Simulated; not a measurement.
# WSeS (2H monolayer (Janus)): G0W0 under other settings

Aim: change settings of a G0W0 run on WSeS (2H monolayer (Janus)) and see what moves.

Program: an electronic-structure code. Level of theory: G0W0 on PBEsol, plane waves, PAW; PAW set soft_1. Results are calculated unless marked as measured.

In doubt: GW ran without a cut-off Coulomb interaction for the vacuum (step 4), so the values of those runs are not to be relied on.

### Step 1. Set-up

The cell holds 3 atoms: 1 W, 1 S and 1 Se. Its edges and angles: a = 3.207 Å, b = 3.207 Å, c = 29.700 Å, α = 90.0°, β = 90.0°, γ = 120.0°. Vacuum lies along c.

The structure was relaxed with PBEsol. The runs that relaxed it are not among those shown. Spin-orbit coupling is left out unless a step names it. The Coulomb interaction is cut off across the vacuum.

### Step 2. The base run: 3×3×1 mesh, 238 empty bands, screening to 54 eV, PAW set soft_1 files

Now the one-shot GW correction: screening in the RPA, then the self-energy of the levels asked for. This step takes PAW set soft_1 files.

Contents of input.yaml:

```yaml
crystal:
  lattice:
    - [3.2071974962, 0.0, 0.0]
    - [-1.6035987481, 2.7775145067, 0.0]
    - [0.0, 0.0, 29.7]
  atoms:
    - { symbol: W, position: [0.3333333333, 0.6666666667, 0.5029145149] }
    - { symbol: S, position: [0.6666666667, 0.3333333333, 0.5545391362] }
    - { symbol: Se, position: [0.6666666667, 0.3333333333, 0.4454608638] }
  periodic: [true, true, false]
kpoints:
  mp_grid: { grid: [3, 3, 1] }
hamiltonian:
  xc: pbesol
  pseudopotentials: { kind: paw, paw: { folder: soft_1 }, xc_functional: pbe }
scf:
  occupations: { method: fixed }
gw:
  n_empty_bands: 238
  ecut_chi: 54.0
  qp_bands: [v2, c2]
  qp_kpoints: band_edges
  screening: { model: contour_deformation }
```

On the command line:

```
dft run input.yaml --threads 8 --pin off --max-ram 17510MiB --backend cpu --events-out ev --progress --plain --runs-dir out
```

Numbers of over 12 decimals in the logs are rounded to 6 here.

The program printed:

```text
Engine: dft, x86_64-unknown-linux-gnu
Pseudopotentials: kind: paw
Pseudopotential: W, paw, valence charge 14, recommended cutoff 420 eV (normal), soft_1/W.paw
Pseudopotential: S, paw, valence charge 6, recommended cutoff 420 eV (normal), soft_1/S.paw
Pseudopotential: Se, paw, valence charge 16, recommended cutoff 420 eV (normal), soft_1/Se.paw
Functional definition: PBEsol
  exchange = pbesol_x
  correlation = pbesol_c
Crystal: 3 atoms, lattice volume = 264.569 Å³
Basis set: ecut = 420 eV, 5259 PW (Γ)
Bands: 22, of which v1, the nominal top of the filled ones, is band 18 counted from 1 (17 counted from 0)
Symmetry: 6 space group operations
Space group: P3m1 (ITA 156), of the structure as read, at distance tolerance 6.4e-5 Å
k-points: 3 of 9 (time reversal used)
Non-local potential: W, projectors of the file, l = 0: 3, l = 1: 2, l = 2: 2, l = 3: 1
Non-local potential: S, projectors of the file, l = 0: 2, l = 1: 2, l = 2: 1
Non-local potential: Se, projectors of the file, l = 0: 2, l = 1: 2, l = 2: 3, l = 3: 1
PAW form: soft (Blöchl's): semilocal exchange-correlation on the pseudo side does not see the compensation charge
PAW frozen core: W, regenerated for the run's functional, and the local potential with it (the file was generated under x = pbe(κ = 0.804, μ = 0.219515), c = pbe(β = 0.066725))
PAW frozen core: S, regenerated for the run's functional, and the local potential with it (the file was generated under x = pbe(κ = 0.804, μ = 0.219515), c = pbe(β = 0.066725))
PAW frozen core: Se, regenerated for the run's functional, and the local potential with it (the file was generated under x = pbe(κ = 0.804, μ = 0.219515), c = pbe(β = 0.066725))
PAW one-centre angular grid: W, 590 points (default); XC on 64 Gauss nodes
PAW one-centre angular grid: S, 110 points (default); XC on 64 Gauss nodes
PAW one-centre angular grid: Se, 590 points (default); XC on 64 Gauss nodes
Initial density: superposition of atomic densities (neutral atoms: chi_scale 0, normalization atom)
Initial wavefunctions: pseudopotential atomic-orbital guess
Functional: x = pbesol(κ = 0.804, μ = 0.123457), c = pbesol(β = 0.046)
SCF iter   1: F=—  HF=-16569.286955 eV  |F-HF|=—  |Δ(HF+E_count)|=         —  Δρ=1.76e-2  dr2=1.64e0  ethr=3.10e-3  ⟨swp⟩=7.0  Hψ=378  notcnv=0  defer=6
preconditioner: auto → Resta (q_TF=auto, 1.957 Å⁻¹)  ε∞=2.2  [insulator: Δε(μ)=1.761 eV  Ē_g=8.883 eV  n_scr=18 (ndim 8)  ℏωp=9.7 eV  f_vac=0.758  ε∞_Penn≈2.2  vacuum switching on, ρ_ref=5.7e-3 e/Å³]
SCF iter   2: F=—  HF=-16569.021136 eV  |F-HF|=—  |Δ(HF+E_count)|=   2.66e-1  Δρ=1.07e-2  dr2=1.40e0  ethr=3.10e-3  ⟨swp⟩=5.3  Hψ=156  notcnv=0  defer=6
[...]
SCF iter  11: F=-16568.870487 eV  HF=-16568.870487 eV  |F-HF|=2.07e-10  |Δ(HF+E_count)|=   4.21e-8  Δρ=1.20e-6  dr2=6.77e-9  ethr=2.78e-10  ⟨swp⟩=11.0  Hψ=435  notcnv=0
SCF 1 converged in 11 iterations: F = -16568.870487 eV  dr2 = 6.77e-9
[...]
NSCF: frozen V_eff on 3 k-points
G₀W₀ screening: q 1/3
[... further progress lines ...]
NSCF: frozen V_eff on 1 k-points
SCF converged after 11 iterations
Free energy (F): -16568.870487 eV
Harris-Foulkes:  -16568.870487 eV  (|F-HF|=2.07e-10)
Internal energy: -16568.870487 eV  (E = F + TS)
E sigma→0 (E₀):  -16568.870487 eV
Fermi energy:    -5.390295 eV
--- Per-component energies (eV) ---
  E_band       = -1143.978746
  E_kinetic    = 640.405987
  E_local      = -81550.025014  (includes V_loc(G=0)·N_el)
  E_nonlocal   = -340.597189
  E_hartree    = 40437.117936
  E_xc         = -439.278633
  E_vxc        = -405.084152  (∫ρ·V_xc dr)
  E_paw        = -11129.650960  (= ΣΔE_a)
  E_vpaw       = -362.899786  (= ΣTr[D̂ρ^β])
  E_aug_tail   = -0.000210  (compensation charges beyond the density's cutoff)
  E_ewald      = 35811.865338
  E_core_change = 1.292259  (= ΣΔE_core)
  E_smearing   = -0.000000  (= −TS)
  E_closure    = 0.000000  (closes the sum)
  Σ components = -16568.870487   (vs F -16568.870487, Δ=0.00e0)
--- Band table (eV) ---
  k-point 0: bands = [... 14 lower, -7.7869, -6.6677, -6.6677, -5.5987, -2.4064, -2.4064, -2.1518, -2.1518]
  k-point 1: bands = [... 14 lower, -8.3591, -7.4819, -6.6915, -6.6103, -3.1075, -2.8312, -1.8310, -0.9354]
  k-point 2: bands = [... 14 lower, -9.2633, -8.8166, -7.8232, -5.3903, -3.5821, -2.3604, -1.4797, 0.0408]
--- G₀W₀: contour deformation, 6 samples at zero and on the imaginary axis and 1 off it, 9 q-points, 238 empty bands' worth ---
  eigenvalues of the whole cell's RPA ε∞ on this k-mesh (on a slab, of 1 + 4πα/V) = 1.1737, 4.7747, 4.7747; static W/v taken at q = 0 is 0.410847
  gw.qp_kpoints: band_edges: 3 of 3 stored k-points solved, in 1 pass; an edge of the gap read off the rows below is read off those points alone
    ik  band        ε_KS         Σx   Σc(E_QP)       V_xc       Z   E_QP_lin       E_QP  E_QP is
     0    17     -6.6677   -20.3269     1.9027   -18.5959  0.7136    -6.4971    -6.4961  root
     0    18     -5.5987   -17.9789     1.0797   -17.0137  0.7169    -5.4846    -5.4842  root
     0    19     -2.4064   -13.6466    -4.0210   -18.4060  0.7135    -1.6403    -1.6680  root
     0    20     -2.4064   -13.6466    -4.0210   -18.4060  0.7135    -1.6403    -1.6680  root
     1    17     -6.6915   -19.3633     2.2392   -17.1718  0.7125    -6.6438    -6.6437  root
     1    18     -6.6103   -18.4714     1.6685   -16.8591  0.7058    -6.5542    -6.5540  root
     1    19     -3.1075   -13.3195    -3.9016   -17.8237  0.7172    -2.4876    -2.5050  root
     1    20     -2.8312   -15.2583    -4.0547   -20.0598  0.7078    -2.0552    -2.0844  root
     2    17     -7.8232   -19.5445     2.8182   -16.6777  0.6930    -7.8718    -7.8717  root
     2    18     -5.3903   -19.0492     1.1949   -18.0076  0.7144    -5.2377    -5.2369  root
     2    19     -3.5821   -14.9069    -4.2331   -19.9148  0.7095    -2.7764    -2.8072  root
     2    20     -2.3604   -12.4847    -4.0805   -17.1760  0.7203    -1.7316    -1.7496  root
```

Wall time 7.3 s (8 threads of AMD EPYC 9B14 (Zen 4), shared host); peak memory 1.5 GiB; 43 s of CPU time.

The column dr2 measures how far the density is from self-consistency, as an energy; F and HF (Harris–Foulkes) agree once it is small.

This step gave:

```yaml
bands_summed: 256
plane_waves_in_the_screening_matrix: 209
q_points_in_the_mesh: 9
g0w0_gap_on_the_mesh: 2.430 eV
k_of_the_valence_top: 0.3333, 0.3333, 0
k_of_the_conduction_bottom: 0.3333, 0.3333, 0
starting_gap_on_the_mesh: 1.808 eV
z_at_the_valence_top: 0.7144
z_at_the_conduction_bottom: 0.7095
least_direct_g0w0_gap_on_the_computed_points: 2.430 eV
```

The gap on the mesh goes from 1.81 eV to 2.43 eV, a correction of +0.62 eV. Between the two edge states, bare exchange in place of the xc potential would open the gap by 6.05 eV, and correlation takes back 5.43 eV.

### Step 3. Variant: taller cell

The cell differs from the one that the last finished run ended in (c 29.700 → 41.700 Å).

input.yaml, the sections that differ from step 2:

```yaml
crystal:
  lattice:
    - [3.2071974962, 0.0, 0.0]
    - [-1.6035987481, 2.7775145067, 0.0]
    - [0.0, 0.0, 41.7]
  atoms:
    - { symbol: W, position: [0.3333333333, 0.6666666667, 0.5020758056] }
    - { symbol: S, position: [0.6666666667, 0.3333333333, 0.5388444207] }
    - { symbol: Se, position: [0.6666666667, 0.3333333333, 0.4611555793] }
  periodic: [true, true, false]
gw:
  n_empty_bands: 334
  ecut_chi: 54.0
  qp_bands: [v2, c2]
  qp_kpoints: band_edges
  screening: { model: contour_deformation }
# kpoints, hamiltonian, scf: as in step 2
```

The program printed:

```text
[...]
Crystal: 3 atoms, lattice volume = 371.465 Å³
Basis set: ecut = 420 eV, 7375 PW (Γ)
Bands: 22, of which v1, the nominal top of the filled ones, is band 18 counted from 1 (17 counted from 0)
[... 1 set-up line as in the run before ...]
[...]
k-points: 3 of 9 (time reversal used)
[...]
SCF iter   1: F=—  HF=-16569.291651 eV  |F-HF|=—  |Δ(HF+E_count)|=         —  Δρ=1.49e-2  dr2=1.65e0  ethr=3.10e-3  ⟨swp⟩=7.7  Hψ=383  notcnv=0  defer=5
[...]
SCF iter  10: F=-16568.870555 eV  HF=-16568.870555 eV  |F-HF|=2.04e-8  |Δ(HF+E_count)|=   1.90e-6  Δρ=3.33e-6  dr2=6.41e-8  ethr=2.78e-10  ⟨swp⟩=11.7  Hψ=463  notcnv=0
SCF 1 converged in 10 iterations: F = -16568.870555 eV  dr2 = 6.41e-8
[...]
NSCF: frozen V_eff on 3 k-points
G₀W₀ screening: q 1/3
[... further progress lines ...]
[...]
SCF converged after 10 iterations
Free energy (F): -16568.870555 eV
[...]
Internal energy: -16568.870555 eV  (E = F + TS)
E sigma→0 (E₀):  -16568.870555 eV
Fermi energy:    -5.390093 eV
[...]
--- Band table (eV) ---
  k-point 0: bands = [... 14 lower, -7.7868, -6.6675, -6.6675, -5.5986, -2.4062, -2.4062, -2.1516, -2.1516]
  k-point 1: bands = [... 14 lower, -8.3589, -7.4818, -6.6913, -6.6101, -3.1073, -2.8310, -1.8308, -0.9353]
  k-point 2: bands = [... 14 lower, -9.2632, -8.8164, -7.8230, -5.3901, -3.5819, -2.3603, -1.4795, 0.0410]
[...]
bands read: the sum over 352 bands ends inside a degenerate multiplet in 1 slot, whose members it reads at an even weight; the widest, k=0: bands 352 to 353 (counted from 1) at 1/2 each
[...]
0    17     -6.6675   -20.3269     1.9004   -18.5959  0.7136    -6.4991    -6.4981  root
     0    18     -5.5986   -17.9787     1.0763   -17.0135  0.7170    -5.4879    -5.4875  root
     0    19     -2.4062   -13.6466    -4.0229   -18.4060  0.7135    -1.6420    -1.6696  root
     0    20     -2.4062   -13.6466    -4.0229   -18.4060  0.7135    -1.6420    -1.6696  root
     1    17     -6.6913   -19.3632     2.2380   -17.1718  0.7125    -6.6448    -6.6447  root
     1    18     -6.6101   -18.4713     1.6654   -16.8591  0.7059    -6.5571    -6.5569  root
     1    19     -3.1073   -13.3192    -3.9056   -17.8233  0.7172    -2.4918    -2.5088  root
     1    20     -2.8310   -15.2583    -4.0578   -20.0598  0.7079    -2.0583    -2.0872  root
     2    17     -7.8230   -19.5445     2.8166   -16.6776  0.6931    -7.8733    -7.8731  root
     2    18     -5.3901   -19.0491     1.1917   -18.0076  0.7144    -5.2407    -5.2400  root
     2    19     -3.5819   -14.9068    -4.2386   -19.9148  0.7095    -2.7821    -2.8125  root
     2    20     -2.3603   -12.4846    -4.0839   -17.1759  0.7204    -1.7352    -1.7530  root
```

Run time: 15 s. Hardware: 8 threads; peak memory 2.6 GiB.

The G0W0 gap on the mesh is 2.428 eV.

Against the base:

| setting | base | variant |
| --- | --- | --- |
| empty bands | 238 | 334 |
| cell height (Å) | 29.7 | 41.7 |

| quantity | variant | base |
| --- | --- | --- |
| starting gap on the mesh | 1.808 | 1.808 |
| G0W0 gap on the mesh | 2.428 | 2.430 |
| least direct G0W0 gap on the computed points | 2.428 | 2.430 |
| Z at the valence top | 0.714 | 0.714 |
| Z at the conduction bottom | 0.710 | 0.710 |

### Step 4. Variant: repeated sheets, Coulomb interaction not cut

The cell differs from the one that the last finished run ended in (c 41.700 → 19.200 Å).

input.yaml, the sections that differ from step 3:

```yaml
crystal:
  lattice:
    - [3.2071974962, 0.0, 0.0]
    - [-1.6035987481, 2.7775145067, 0.0]
    - [0.0, 0.0, 19.2]
  atoms:
    - { symbol: W, position: [0.3333333333, 0.6666666667, 0.5045083902] }
    - { symbol: S, position: [0.6666666667, 0.3333333333, 0.5843652263] }
    - { symbol: Se, position: [0.6666666667, 0.3333333333, 0.4156347737] }
  periodic: [true, true, true]
gw:
  n_empty_bands: 154
  ecut_chi: 54.0
  qp_bands: [v2, c2]
  qp_kpoints: band_edges
  screening: { model: contour_deformation }
# kpoints, hamiltonian, scf: as in step 3
```

The program printed:

```text
[...]
Crystal: 3 atoms, lattice volume = 171.034 Å³
Basis set: ecut = 420 eV, 3425 PW (Γ)
Bands: 22, of which v1, the nominal top of the filled ones, is band 18 counted from 1 (17 counted from 0)
[... 1 set-up line as in the run before ...]
[...]
k-points: 3 of 9 (time reversal used)
[...]
SCF iter   1: F=—  HF=-16569.296963 eV  |F-HF|=—  |Δ(HF+E_count)|=         —  Δρ=2.21e-2  dr2=1.57e0  ethr=3.10e-3  ⟨swp⟩=5.3  Hψ=303  notcnv=0  defer=4
[...]
SCF iter  10: F=-16568.871524 eV  HF=-16568.871524 eV  |F-HF|=3.21e-8  |Δ(HF+E_count)|=   1.94e-7  Δρ=3.80e-6  dr2=4.00e-8  ethr=2.78e-10  ⟨swp⟩=6.0  Hψ=335  notcnv=0
SCF 1 converged in 10 iterations: F = -16568.871524 eV  dr2 = 4.00e-8
[...]
G₀W₀ screening: q 1/3
[... further progress lines ...]
[...]
SCF converged after 10 iterations
Free energy (F): -16568.871524 eV
[...]
Internal energy: -16568.871524 eV  (E = F + TS)
E sigma→0 (E₀):  -16568.871524 eV
Fermi energy:    0.280376 eV
[...]
--- Band table (eV) ---
  k-point 0: bands = [... 14 lower, -2.1133, -0.9970, -0.9970, 0.0672, 3.2617, 3.2617, 3.5204, 3.5204]
  k-point 1: bands = [... 14 lower, -2.6905, -1.8097, -1.0203, -0.9426, 2.5658, 2.8391, 3.8370, 4.7345]
  k-point 2: bands = [... 14 lower, -3.5933, -3.1472, -2.1538, 0.2804, 2.0880, 3.3098, 4.1914, 5.7114]
[...]
0    17     -0.9970   -20.4403     2.0272   -18.5964  0.7168    -0.8149    -0.8137  root
     0    18      0.0672   -18.1010     1.2035   -17.0109  0.7201     0.1802     0.1806  root
     0    19      3.2617   -13.5889    -4.0497   -18.4087  0.7166     4.0601     4.0318  root
     0    20      3.2617   -13.5889    -4.0497   -18.4087  0.7166     4.0601     4.0318  root
     1    17     -1.0203   -19.4611     2.3562   -17.1732  0.7157    -0.9522    -0.9519  root
     1    18     -0.9426   -18.5425     1.7765   -16.8601  0.7090    -0.8488    -0.8485  root
     1    19      2.5658   -13.2408    -3.9439   -17.8371  0.7202     3.2374     3.2182  root
     1    20      2.8391   -15.2118    -4.0716   -20.0597  0.7111     3.6450     3.6154  root
     2    17     -2.1538   -19.6785     2.9394   -16.6788  0.6961    -2.2143    -2.2142  root
     2    18      0.2804   -19.1313     1.3152   -18.0090  0.7176     0.4722     0.4733  root
     2    19      2.0880   -14.8951    -4.2349   -19.9139  0.7128     2.9011     2.8718  root
     2    20      3.3098   -12.3612    -4.1345   -17.1756  0.7235     4.0110     3.9898  root
```

Elapsed: 3.1 s, on 8 threads; peak memory 0.86 GiB.

Against the base:

| setting | base | variant |
| --- | --- | --- |
| empty bands | 238 | 154 |
| cell height (Å) | 29.7 | 19.2 |
| Coulomb cut-off | across the vacuum | none |

| quantity | variant | base |
| --- | --- | --- |
| starting gap on the mesh | 1.808 | 1.808 |
| G0W0 gap on the mesh | 2.399 | 2.430 |
| least direct G0W0 gap on the computed points | 2.399 | 2.430 |
| Z at the valence top | 0.718 | 0.714 |
| Z at the conduction bottom | 0.713 | 0.710 |

### Step 5. Summary of results

```yaml
base: 2.43 eV, 7.3 s
taller_cell: 2.43 eV, 15 s
repeated_sheets_coulomb_interaction_not_cut: 2.40 eV, 3.1 s
```

What this shows: Taller cell: the gap moves by −0.002 eV and the time by a factor of 2.1. The variant differs from the base in empty bands and cell height together, so the change can't be laid to one of them. Repeated sheets, Coulomb interaction not cut: the gap moves by −0.03 eV and the time by a factor of 0.43; such settings are too crude to quote. The variant differs from the base in empty bands, cell height and Coulomb cut-off together, so the change can't be laid to one of them. All runs here use a coarse mesh and modest cutoffs; they test settings and are not final values. Mesh or cutoff lie under what a gap needs, so these runs test behaviour and cost; their gaps are not to be quoted. The mesh in the plane is coarse for a sheet; gap and any exciton binding can still move on denser ones. The many-body steps are scalar-relativistic: spin-orbit coupling is not in them.

[Paths, hosts, dates, memory and timing lines, banners, echoed tables and standing remarks are left out of the program output.]

[Logs are printed without paths, hosts, clocks, repeated set-up lines and the standing remarks that a program may print on its own settings, such as how far it seeks lower states.]

[Runs of the session that timed out or met a known fault of the program may be left out.]

[Cells called generated may have been cut or substituted from an entry of the Crystallography Open Database or the Materials Project.]

[Hosts, paths, dates, database ids (printed as entryN), source tags and the programs' standing remarks are cut or masked in the printed files.]
